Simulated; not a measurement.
# Simulated STM of Pb(100)-(2x1)-Co, hollow site, part 2 of 3

Wanted: filled- and empty-state images of Pb(100)-(2x1)-Co, hollow site.

Plane-wave DFT, PBE-D3(BJ), built-in PAW (the session's first sound run).

So far, work function, upper face (eV): step 2 (relaxation) 3.92.

## 3. Band densities for the images (continued)

Band density in the ca plane at fractional y = 0.500, with atoms of Pb and Co within 0.2 Å of it.

Values in units of 1e-1 Å⁻³, 10 rows by 16 columns, each cell a mean:
```
0.0 0.1 0.1 0.0 0.0 0.0 0.1 0.1 0.0 0.0 0.0 0.0 0.0 0.0 0.0 0.0
0.0 0.1 0.0 0.0 0.0 0.1 0.1 0.1 0.1 0.0 0.0 0.0 0.0 0.0 0.0 0.0
0.0 0.1 0.0 0.0 0.0 0.1 0.1 0.1 0.1 0.0 0.0 0.0 0.0 0.0 0.0 0.0
0.0 0.1 0.1 0.0 0.0 0.0 0.1 0.1 0.0 0.0 0.0 0.0 0.0 0.0 0.0 0.0
0.0 0.1 0.0 0.0 0.0 0.0 0.1 0.1 0.0 0.0 0.0 0.0 0.0 0.0 0.0 0.0
0.0 0.1 0.1 0.0 0.0 0.0 0.0 0.0 0.0 0.1 0.1 0.0 0.0 0.0 0.0 0.0
0.0 0.1 0.1 0.1 0.0 0.0 0.0 0.0 0.3 1.7 0.2 0.0 0.0 0.0 0.0 0.0
0.0 0.1 0.1 0.1 0.0 0.0 0.1 0.0 0.5 7.7 0.3 0.0 0.0 0.0 0.0 0.0
0.0 0.1 0.1 0.0 0.0 0.0 0.0 0.0 0.2 0.6 0.1 0.0 0.0 0.0 0.0 0.0
0.0 0.1 0.1 0.0 0.0 0.0 0.0 0.0 0.0 0.0 0.0 0.0 0.0 0.0 0.0 0.0
```
Columns run along c (16.0 Å, from fractional 0.27 to 0.89 of the cell), rows up along a (7.0 Å). Atoms in or near the plane, at fractional coordinates: Pb at (0.33, 0.25), Pb at (0.33, 0.75), Pb at (0.53, 0.25), Pb at (0.53, 0.75), Co at (0.62, 0.25).

Band density in the ca plane at fractional y = 0.500, with atoms of Pb and Co within 0.2 Å of it.

Ten steps, logarithmic in the rise over the least value, from '0' (0.00 × 1e0 Å⁻³) to '9' (6.03 × 1e0 Å⁻³), each cell a mean:
```
00000000000000000000000000000000000000000000
00000000000000000000000000000000000000000000
00000000000000000000000000000000000000000000
00000100000000000000000000000000000000000000
00001100000000000001000000000000000000000000
00000000000000000000000000000000000000000000
00000000000000000000000000000000000000000000
00000000000000000000000000000000000000000000
00000000000000000000000000000000000000000000
00000000000000000000000000000000000000000000
00000000000000000000000001100000000000000000
00000000000000000000000122221000000000000000
00000000000000001000001246642000000000000000
00001100000000001001001379962100000000000000
00001100000000001000001379962100000000000000
00000000000000001000001246542000000000000000
00000000000000000000000122221000000000000000
00000000000000000000000001100000000000000000
00000000000000000000000000000000000000000000
```
Columns run along c (16.0 Å, from fractional 0.27 to 0.89 of the cell), rows up along a (7.0 Å). Atoms in or near the plane, at fractional coordinates: Pb at (0.33, 0.25), Pb at (0.33, 0.75), Pb at (0.53, 0.25), Pb at (0.53, 0.75), Co at (0.62, 0.25).

By hand: a state at energy E under a flat barrier decays with κ = 0.512 √(barrier in eV) Å⁻¹. For the window at +0.3 V the mean barrier is 3.88 − (+0.15) = 3.73 eV, so κ = 0.99 Å⁻¹ for states at the zone centre; the fit gives 1.07 Å⁻¹. It is larger, as for states with momentum along the surface, which decay faster.

Over the biases and setpoints the corrugation runs from 0.14 to 0.58 Å.

## 4. Another functional: hamiltonian.xc = "r2scan"

This step: plane-wave DFT, r2SCAN, built-in PAW; Tersoff-Hamann images, but for the change named below.

The geometry is kept and the functional is r2SCAN; other changes against the main runs: but for the change named below files, cutoff 420 → 500 and no dispersion term, which doesn't act on the electrons.

File input.yaml:

```yaml
crystal:
  lattice:
    - [7.0003571337, 0.0, 0.0]
    - [0.0, 3.5001785669, 0.0]
    - [0.0, 0.0, 25.677481936]
  atoms:
    - { symbol: Pb, position: [0.25, 0.5, 0.331029344] }
    - { symbol: Pb, position: [0.75, 0.5, 0.331029344] }
    - { symbol: Pb, position: [0.0, 0.0, 0.4274173] }
    - { symbol: Pb, position: [0.5, 0.0, 0.4274173] }
    - { symbol: Pb, position: [0.25, 0.5, 0.5250396657] }
    - { symbol: Pb, position: [0.75, 0.5, 0.5300487236] }
    - { symbol: Pb, position: [-0.0254938523, 0.0, 0.6353466874] }
    - { symbol: Pb, position: [0.5254938523, 0.0, 0.6353466874] }
    - { symbol: Co, position: [0.25, 0.5, 0.6249228967], spin: 2.0 }
magnetization:
  spin_polarized: true
kpoints:
  mp_grid: { grid: [10, 18, 1] }
hamiltonian:
  xc: r2scan
scf:
  occupations: { method: fermi_dirac, width: 0.05 }
  convergence: { dr2_threshold: 1.0e-09 }
  n_extra_bands: 20
efield:
  axis: 3
  dipole_correction: true
  ramp_position: 0.97
  ramp_width: 0.06
output:
  band_densities: [{ e_range: [-1.0, 0] }, { e_range: [0, 1.0] }]
  write_potential: true
  write_density: true
  volumetric_format: npy
```

Command:

```
$ dft run input.yaml --threads 4 --pin off --max-ram 12288MiB --backend cpu --events-out ev --progress --plain --runs-dir out
```

Wall time 36 min (4 threads of Arm Neoverse N1, shared host); peak memory 8.5 GiB; 2.4 h of CPU time.

Numbers from this step:

* energy at zero smearing: -100495.7641 eV
* total moment: 1.222 μB
* work function, upper face: 3.954 eV
* work function, lower face: 3.810 eV
* dipole along the normal: -0.01956 e·Å
* decay constant at -1 V: 1.150 Å⁻¹
* decay constant at +1 V: 1.045 Å⁻¹
* step between the vacuum levels: 0.1444 eV

Tip height over the top atom over a1 and a2. Constant current at the density 1.172e-03 e/Å^3, sample bias -1 V.

Ten even steps from '_' (2.17 Å) to '@' (2.66 Å):
```
@@@@##**++--::::::==++##%%@@@@@@@@@@%%########%%@@@@@@
@@%%##**++--::::--==++##%%@@@@@@@@%%%%##**####%%@@@@@@
@@%%##**++==--::--==++##%%@@@@@@@@%%##******##%%%%@@@@
@@%%##**++==------==**##%%%%@@@@%%%%##********##%%@@@@
%%%%##**++========++**##%%%%%%%%%%##****++++**##%%%%@@
%%%%##**++++======++**####%%%%%%####**++==++++**##%%%%
%%####****++++++++++**####%%%%####**++======++****##%%
######******++++++****##########**++==------==++**####
########**************########****++==--::::--==++**##
########************##########**++==--::....::--++****
**########**********########****++--::..__....--==++**
**##########******########****++==--::______..::==++**
**############**##########****++==--..______..::--++**
**############**##########****++==--..______..::--++**
**##########******########****++==--::______..::==++**
**########**********########****++--::..__....--==++**
########************##########**++==--::....::--++****
########**************########****++==--::::--==++**##
######******++++++****##########**++==------==++**####
%%####****++++++++++**####%%%%####**++======++****##%%
%%%%##**++++======++**####%%%%%%####**++==++++**##%%%%
%%%%##**++========++**##%%%%%%%%%%##****++++**##%%%%@@
@@%%##**++==------==**##%%%%@@@@%%%%##********##%%@@@@
@@%%##**++==--::--==++##%%@@@@@@@@%%##******##%%%%@@@@
@@%%##**++--::::--==++##%%@@@@@@@@%%%%##**####%%@@@@@@
@@@@##**++--::::::==++##%%@@@@@@@@@@%%########%%@@@@@@
@@@@##**==--::::::==++##%%@@@@@@@@@@%%########%%@@@@@@
```
Columns: a1 from 0 to 0.963; rows upwards: a2 from 0 to 0.963.

Tip height over the top atom over a1 and a2. Constant current at the density 1.218e-03 e/Å^3, sample bias -1 V, tip polarisation 0.4 along the up spin.

Ten even steps from '0' (2.23 Å) to '9' (2.67 Å):
```
987532101346899999877778999
987532111346799998877778999
987542112346789998776678899
887543222356789988766677899
876543223356788887665567888
876543333456778877654556788
776544333456677776544455677
766554444456677765433345667
666554444556666654322234566
666555545555666554321123456
666555555555665543210112455
555555555555655543100012345
555555555555555432100012345
555555555555555432100012345
555555555555655543100012345
666555555555665543210112455
666555545555666554321123456
666554444556666654322234566
766554444456677765433345667
776544333456677776544455677
876543333456778877654556788
876543223356788887665567888
887543222356789988766677899
987542112346789998776678899
987532111346799998877778999
987532101346899999877778999
987532001246899999877788999
```
Columns: a1 from 0 to 0.963; rows upwards: a2 from 0 to 0.963.

Tip height over the top atom over a1 and a2. Constant current at the density 1.462e-03 e/Å^3, sample bias +1 V.

Ten even steps from '0' (2.23 Å) to '9' (2.65 Å):
```
876655444556778887766667788
776655555556778877665667788
776655555566777777655566777
776666666666777776655556777
777666666666777766554455677
777777777777777665544445666
667777777777766655433344566
667778888877766554322234456
667788888887765543221223445
567889999887765433211112345
567889999987765432100012234
567899999987765432100001234
567899999987764321000001234
567899999987764321000001234
567899999987765432100001234
567889999987765432100012234
567889999887765433211112345
667788888887765543221223445
667778888877766554322234456
667777777777766655433344566
777777777777777665544445666
777666666666777766554455677
776666666666777776655556777
776655555566777777655566777
776655555556778877665667788
876655444556778887766667788
876654444556778887766667788
```
Columns: a1 from 0 to 0.963; rows upwards: a2 from 0 to 0.963.

Tip height over the top atom over a1 and a2. Constant current at the density 1.430e-03 e/Å^3, sample bias +1 V, tip polarisation 0.4 along the up spin.

Ten even steps from '_' (2.25 Å) to '@' (2.63 Å):
```
%%####**++++======++++**##%%%%%%%%####********##%%%%%%
%%####**++++++++++++****##%%%%%%%%####********##%%%%%%
%%####****++++++++++****####%%%%####****++++**####%%%%
######******************############**++++++++**####%%
########**************############**++++====++****####
################################**++++========++****##
############################****++++==------====++****
**######%%%%%%%%%%%%######******++==----::::--==++++**
****####%%%%%%%%%%%%%%####****++==----::..::::--==++++
****##%%%%@@@@@@@@%%%%####**++++==--::........::--==++
++**##%%%%@@@@@@@@@@%%####**++==--::....____..::--==++
++**##%%@@@@@@@@@@@@%%%%##**++==--::..________..::--==
++**##%%@@@@@@@@@@@@%%%%##**++==--::..________..::--==
++**##%%@@@@@@@@@@@@%%%%##**++==--::..________..::--==
++**##%%@@@@@@@@@@@@%%%%##**++==--::..________..::--==
++**##%%%%@@@@@@@@@@%%####**++==--::....____..::--==++
****##%%%%@@@@@@@@%%%%####**++++==--::........::--==++
****####%%%%%%%%%%%%%%####****++==----::..::::--==++++
**######%%%%%%%%%%%%######******++==----::::--==++++**
############################****++++==------====++****
################################**++++========++****##
########**************############**++++====++****####
######******************############**++++++++**####%%
%%####****++++++++++****####%%%%####****++++**####%%%%
%%####**++++++++++++****##%%%%%%%%####********##%%%%%%
%%####**++++======++++**##%%%%%%%%####********##%%%%%%
%%####**++++======++++**##%%%%%%%%####********##%%%%%%
```
Columns: a1 from 0 to 0.963; rows upwards: a2 from 0 to 0.963.

Site moment by atom:

```
atom  site moment (μB)
 Pb1              0.02
 Pb2             -0.01
 Pb3             -0.01
 Pb4             -0.01
 Pb5             -0.02
 Pb6              0.04
 Pb7             -0.01
 Pb8             -0.01
 Co9              1.38
```

The work function comes to 3.95 eV, +0.07 eV from the first level.

## 5. Another functional: hamiltonian.xc = "lda"

This step: plane-wave DFT, LDA, built-in PAW; Tersoff-Hamann images, but for the change named below.

The geometry is kept and the functional is LDA; other changes against the main runs: but for the change named below files and no dispersion term, which doesn't act on the electrons.

input.yaml: that of step 4 with these lines changed.

```diff
@@ -20,3 +20,3 @@
 hamiltonian:
-  xc: r2scan
+  xc: lda
 scf:
```

It took 29 min on 4 threads; peak memory 11 GiB.

This step gave:

| Quantity | Value |
| --- | --- |
| energy at zero smearing | -97878.5215 eV |
| work function, upper face | 4.203 eV |
| work function, lower face | 4.068 eV |
| dipole along the normal | -0.01837 e·Å |
| decay constant at -1 V | 1.160 Å⁻¹ |
| decay constant at +1 V | 1.061 Å⁻¹ |
| step between the vacuum levels | 0.1356 eV |

Tip height over the top atom over a1 and a2. Constant current at the density 8.204e-04 e/Å^3, sample bias -1 V.

Ten even steps from '0' (2.17 Å) to '9' (2.65 Å):
```
986543334568999998889999
886544444568899998889999
876554445567899988888999
876655555667888887778888
776666666667788776667788
776666666667777665556677
666677777666666554445566
566777777766555443334455
566778887766544322222344
456788888765443211111234
456788888765432100000123
456788888765432100000123
456788888765432100000123
456788888765443211111234
566778887766544322222344
566777777766555443334455
666677777666666554445566
776666666667777665556677
776666666667788776667788
876655555667888887778888
876554445567899988888999
886544444568899998889999
986543334568999998889999
986543334568999998889999
```
Columns: a1 from 0 to 0.958; rows upwards: a2 from 0 to 0.958.

Tip height over the top atom over a1 and a2. Constant current at the density 8.204e-04 e/Å^3, sample bias -1 V, tip polarisation 0.4 along the up spin.

Ten even steps from '0' (2.17 Å) to '9' (2.65 Å):
```
986543334568999998889999
886544444568899998889999
876554445567899988888999
876655555667888887778888
776666666667788776667788
776666666667777665556677
666677777666666554445566
566777777766555443334455
566778887766544322222344
456788888765443211111234
456788888765432100000123
456788888765432100000123
456788888765432100000123
456788888765443211111234
566778887766544322222344
566777777766555443334455
666677777666666554445566
776666666667777665556677
776666666667788776667788
876655555667888887778888
876554445567899988888999
886544444568899998889999
986543334568999998889999
986543334568999998889999
```
Columns: a1 from 0 to 0.958; rows upwards: a2 from 0 to 0.958.

Tip height over the top atom over a1 and a2. Constant current at the density 1.691e-03 e/Å^3, sample bias +1 V.

Ten even steps from '0' (2.25 Å) to '9' (2.62 Å):
```
876533233567899887678899
876543334567899876667899
876544444567888876667888
876655555667888765556788
777666666677777665456677
777777777777776654445667
777777777777766543334566
677788888777665432223456
677889998877654321112345
667899999876654311011345
567899999876543210001234
567899999876543210001234
567899999876543210001234
667899999876654311011345
677889998877654321112345
677788888777665432223456
777777777777766543334566
777777777777776654445667
777666666677777665456677
876655555667888765556788
876544444567888876667888
876543334567899876667899
876533233567899887678899
876532223567899887678899
```
Columns: a1 from 0 to 0.958; rows upwards: a2 from 0 to 0.958.

Tip height over the top atom over a1 and a2. Constant current at the density 1.691e-03 e/Å^3, sample bias +1 V, tip polarisation 0.4 along the up spin.

Values in Å, 12 rows by 16 columns, each cell a mean:
```
2.57 2.51 2.43 2.39 2.37 2.40 2.47 2.53 2.58 2.59 2.56 2.52 2.51 2.53 2.58 2.59
2.55 2.52 2.46 2.44 2.43 2.44 2.48 2.53 2.56 2.57 2.53 2.49 2.48 2.50 2.55 2.57
2.53 2.52 2.50 2.50 2.50 2.50 2.51 2.52 2.54 2.53 2.48 2.44 2.42 2.45 2.50 2.53
2.51 2.52 2.54 2.55 2.56 2.55 2.53 2.52 2.50 2.48 2.42 2.38 2.36 2.39 2.45 2.49
2.49 2.53 2.57 2.59 2.60 2.59 2.55 2.52 2.47 2.43 2.37 2.32 2.30 2.33 2.39 2.44
2.48 2.53 2.58 2.61 2.62 2.60 2.56 2.52 2.46 2.41 2.34 2.28 2.26 2.29 2.37 2.42
2.49 2.53 2.58 2.60 2.61 2.60 2.56 2.52 2.46 2.42 2.35 2.29 2.27 2.31 2.38 2.43
2.50 2.53 2.56 2.58 2.58 2.57 2.54 2.52 2.49 2.45 2.39 2.34 2.32 2.36 2.42 2.46
2.52 2.52 2.52 2.53 2.53 2.53 2.52 2.52 2.52 2.50 2.45 2.41 2.39 2.42 2.48 2.51
2.54 2.52 2.48 2.47 2.46 2.47 2.50 2.53 2.55 2.55 2.51 2.47 2.45 2.48 2.53 2.55
2.56 2.51 2.45 2.41 2.40 2.42 2.47 2.53 2.57 2.58 2.55 2.51 2.49 2.52 2.57 2.58
2.57 2.51 2.43 2.38 2.36 2.39 2.46 2.53 2.59 2.60 2.57 2.53 2.51 2.54 2.58 2.60
```
Columns: a1 from 0 to 0.958; rows upwards: a2 from 0 to 0.958.

The work function comes to 4.20 eV, +0.32 eV from the first level.

## 6. A changed input

This step: plane-wave DFT, PBE-D3(BJ), built-in PAW; Tersoff-Hamann images.

A run with a changed input: it repeats the earlier run that gave the images with kpoints.mp_grid.grid from [10, 18, 1] to [2, 4, 1]; its output block differs too.

input.yaml: that of step 5 with these lines changed.

```diff
@@ -18,5 +18,6 @@
 kpoints:
-  mp_grid: { grid: [10, 18, 1] }
+  mp_grid: { grid: [2, 4, 1] }
 hamiltonian:
-  xc: lda
+  xc: pbe
+  dispersion: d3bj
 scf:
```

Wall time 45 s (4 threads); peak memory 1.7 GiB.

| quantity | this run | earlier run | difference |
| --- | --- | --- | --- |
| work function, upper face (eV) | 3.981 | 3.881 | 0.10 |
| work function, lower face (eV) | 3.800 | 3.754 | 0.045 |
| dipole along the normal (e·Å) | -0.02459 | -0.01707 | -0.0075 |
| total moment (μB) | 0.9949 | 0.5732 | 0.42 |
| decay constant at -1 V (Å⁻¹) | 1.121 | 1.108 | 0.014 |
| corrugation at -1 V, setpoint from 2.5 Å (Å) | 0.4371 | 0.5010 | -0.064 |
| corrugation at -1 V, setpoint from 2.5 Å, polarised tip (Å) | 0.3910 | 0.4628 | -0.072 |
| decay constant at +1 V (Å⁻¹) | 0.9429 | 1.003 | -0.060 |
| corrugation at +1 V, setpoint from 2.5 Å (Å) | 0.4572 | 0.3873 | 0.070 |

What moves beyond 0.01 in its unit (for the dipole 0.5 % and 5e-5 e·Å, for corrugations under 0.1 Å a tenth of their size): dipole along the normal (-0.00752 e·Å), total moment (+0.422 μB), work function, upper face (+0.101 eV), corrugation at -1 V, setpoint from 2.5 Å, polarised tip (-0.0718 Å) and corrugation at +1 V, setpoint from 2.5 Å (+0.0698 Å), among others.

The change shows in the results, which are not taken further.

(Continued in part 3 of 3.)

[Logs are printed without paths, hosts, clocks, repeated set-up lines and the standing remarks that a program may print on its own settings, such as how far it seeks lower states.]

[Hosts, paths, dates, database ids (printed as entryN), source tags and the programs' standing remarks are cut or masked in the printed files.]
